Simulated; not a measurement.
# Ga2Se2 bilayer, AB: gap against applied field, fitted and tested on a withheld row

System: Ga2Se2 bilayer, AB, 4 Se and 4 Ga in the cell. Cell as run: a = 3.771, b = 3.771, c = 30.758 Å, angles 90.0, 90.0, 120.0°, 8 atoms. From the study “Ga2Se2 bilayer (AB) in a perpendicular field”.

Method: plane-wave DFT, PBE-D3(BJ), built-in PAW; response to a field along the normal, atoms held. The program's warnings: xc potential rough in thin density. Semilocal functionals give gaps that are too small, and excitons are not included. Spin-orbit coupling is left out.

The smaller of the gaps on the path and on the k-mesh, counted as 0 under 0.03 eV.

Results; the value marked ? is withheld:

```
applied field (V/Å)  gap (eV)
               -0.1    1.4905
                  0    1.5025
                0.1    1.4939
                0.2         ?
                0.3    1.4197
```

Choose a law, fit it, and give the withheld gap (applied field = 0.2 V/Å).

**Law.** A field shifts band edges to first order where they sit on different layers and to second order through mixing, so the gap is fitted as a parabola in the field. In symbols, E_g = c0 + c1 F + c2 F², with gap in eV.

**Fit.** Least squares on 4 rows gives c0 = 1.50215, c1 = 0.017655 and c2 = -0.975455.

```
applied field (V/Å)  computed      fit  computed − fit
               -0.1    1.4905  1.49063        -0.00013
                  0    1.5025  1.50215         0.00035
                0.1    1.4939  1.49416        -0.00026
                0.3    1.4197  1.41966         0.00004
```

The linear term is 0.0177 eV per V/Å and the quadratic one -0.975 eV per (V/Å)².

**Prediction.** At applied field = 0.2 V/Å the law predicts 1.46666 eV. The computed value is 1.4655 eV, 0.00116 below the prediction (0.1 % of it). The row lies between fitted rows, so this is an interpolation.

Measured cost of this study's runs, whether or not they are used above (PBE-D3(BJ), GaSe, 8 atoms, k-mesh 12×12×1, cutoff 420 eV), all on 4 threads of Intel Xeon at 2.50GHz (Skylake/Cascade Lake), shared host:

| run | runs | wall time |
| --- | --- | --- |
| SCF, bands and DOS | 1 | 57 s |
| SCF and bands | 4 | 60 to 64 s each |

[Logs are printed without paths, hosts, clocks, repeated set-up lines and the standing remarks that a program may print on its own settings, such as how far it seeks lower states.]

[Hosts, paths, dates, database ids (printed as entryN), source tags and the programs' standing remarks are cut or masked in the printed files.]

[Maps of the electrostatic potential energy from the program leave out the sawtooth potential of an applied field or a dipole correction, so their vacuum need not be flat; planar profiles and work functions include it.]
